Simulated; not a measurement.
# MoS2 monolayer (2H): vibrational entropy S against temperature, fitted and tested on a withheld row

System: MoS2 monolayer (2H), 1 Mo and 2 S in the cell. Cell as run: a = 3.140, b = 3.140, c = 30.000 Å, angles 90.0, 90.0, 120.0°, 3 atoms. From the study “MoS2 monolayer (2H): from the cell to its phonons”.

Method: DFT PBEsol, scalar-relativistic, plane waves, PAW. Settings shared by all rows: cutoff 420 eV, 12×12×1 k-mesh, 6×6×1 q-mesh, fixed occupations. Values taken over the cell's volume include its vacuum. The program's warnings: phonon interpolation lacks quadrupole term and rigid motions undeclared. Without the field, the optical modes at Γ span 286 to 472 cm⁻¹. In a sheet or slab the interpolated bending branch near Γ is rough, since the rotational sum rule isn't imposed. The starting cell was built on a prototype and not taken from a measurement. These are harmonic frequencies at zero temperature: anharmonic shifts, linewidths and thermal expansion are left out.

Harmonic thermodynamic functions per atom, from the density of states. Interpolated from a 6×6×1 q mesh.

Results; the value marked ? is withheld:

```csv
temperature (K),vibrational entropy S (J/mol-atom/K)
0,0.00
100,4.73
200,13.50
300,21.26
400,27.51
500,32.63
600,36.93
700,?
800,43.85
900,46.72
1000,49.30
```

Q: Choose a law, fit it, and give the withheld vibrational entropy S (temperature = 700 K).

**Law.** At high temperature the harmonic entropy is S = 3R [ln(T/θ₀) + 1] + b/T², with kθ₀ the geometric mean of ħω, so S − 3R ln T is a straight line in 1/T² (3R = 24.943 J/(mol K), T in K). Only rows from 300 K up are used. In symbols, S − 3R ln T = c0 + c1 (10⁴/T²), with vibrational entropy S in J/mol-atom/K.

**Fit.** Least squares on 7 rows: the means are 0.0399084 for 10⁴/T² and -122.401 for S − 3R ln T; the sums about the means are Sxx = 0.00797109 and Sxy = 0.157254. So c1 = Sxy/Sxx = 19.728 and c0 = -122.401 − c1 × 0.0399084 = -123.189.

```csv
temperature (K),10⁴/T²,S − 3R ln T,computed,fit,computed − fit
300,0.11111,-121.0117,21.26,21.275,-0.015
400,0.0625,-121.9375,27.51,27.491,0.019
500,0.04,-122.3835,32.63,32.614,0.016
600,0.027778,-122.6312,36.93,36.920,0.010
800,0.015625,-122.8869,43.85,43.856,-0.006
900,0.012346,-122.9549,46.72,46.729,-0.009
1000,0.01,-123.0029,49.30,49.311,-0.011
```

The intercept is 3R (1 − ln θ₀), so θ₀ = exp(1 − c0/3R) = 379 K, or 264 cm⁻¹.

**Prediction.** At temperature = 700 K, 10⁴/T² = 0.020408, the fit gives S − 3R ln T = -122.7864, so the law predicts 40.620 J/mol-atom/K. The computed value is 40.62 J/mol-atom/K, within one unit of its last digit of the prediction. The row lies between fitted rows, so this is an interpolation.

Run time: 5.6 min on 8 threads of Arm Neoverse V2, shared host (DFPT phonons and Raman tensors, PBEsol, MoS2, 3 atoms, k-mesh 12×12×1, cutoff 420 eV, q-mesh 6×6×1).

[Logs are printed without paths, hosts, clocks, repeated set-up lines and the standing remarks that a program may print on its own settings, such as how far it seeks lower states.]

[Hosts, paths, dates, database ids (printed as entryN), source tags and the programs' standing remarks are cut or masked in the printed files.]
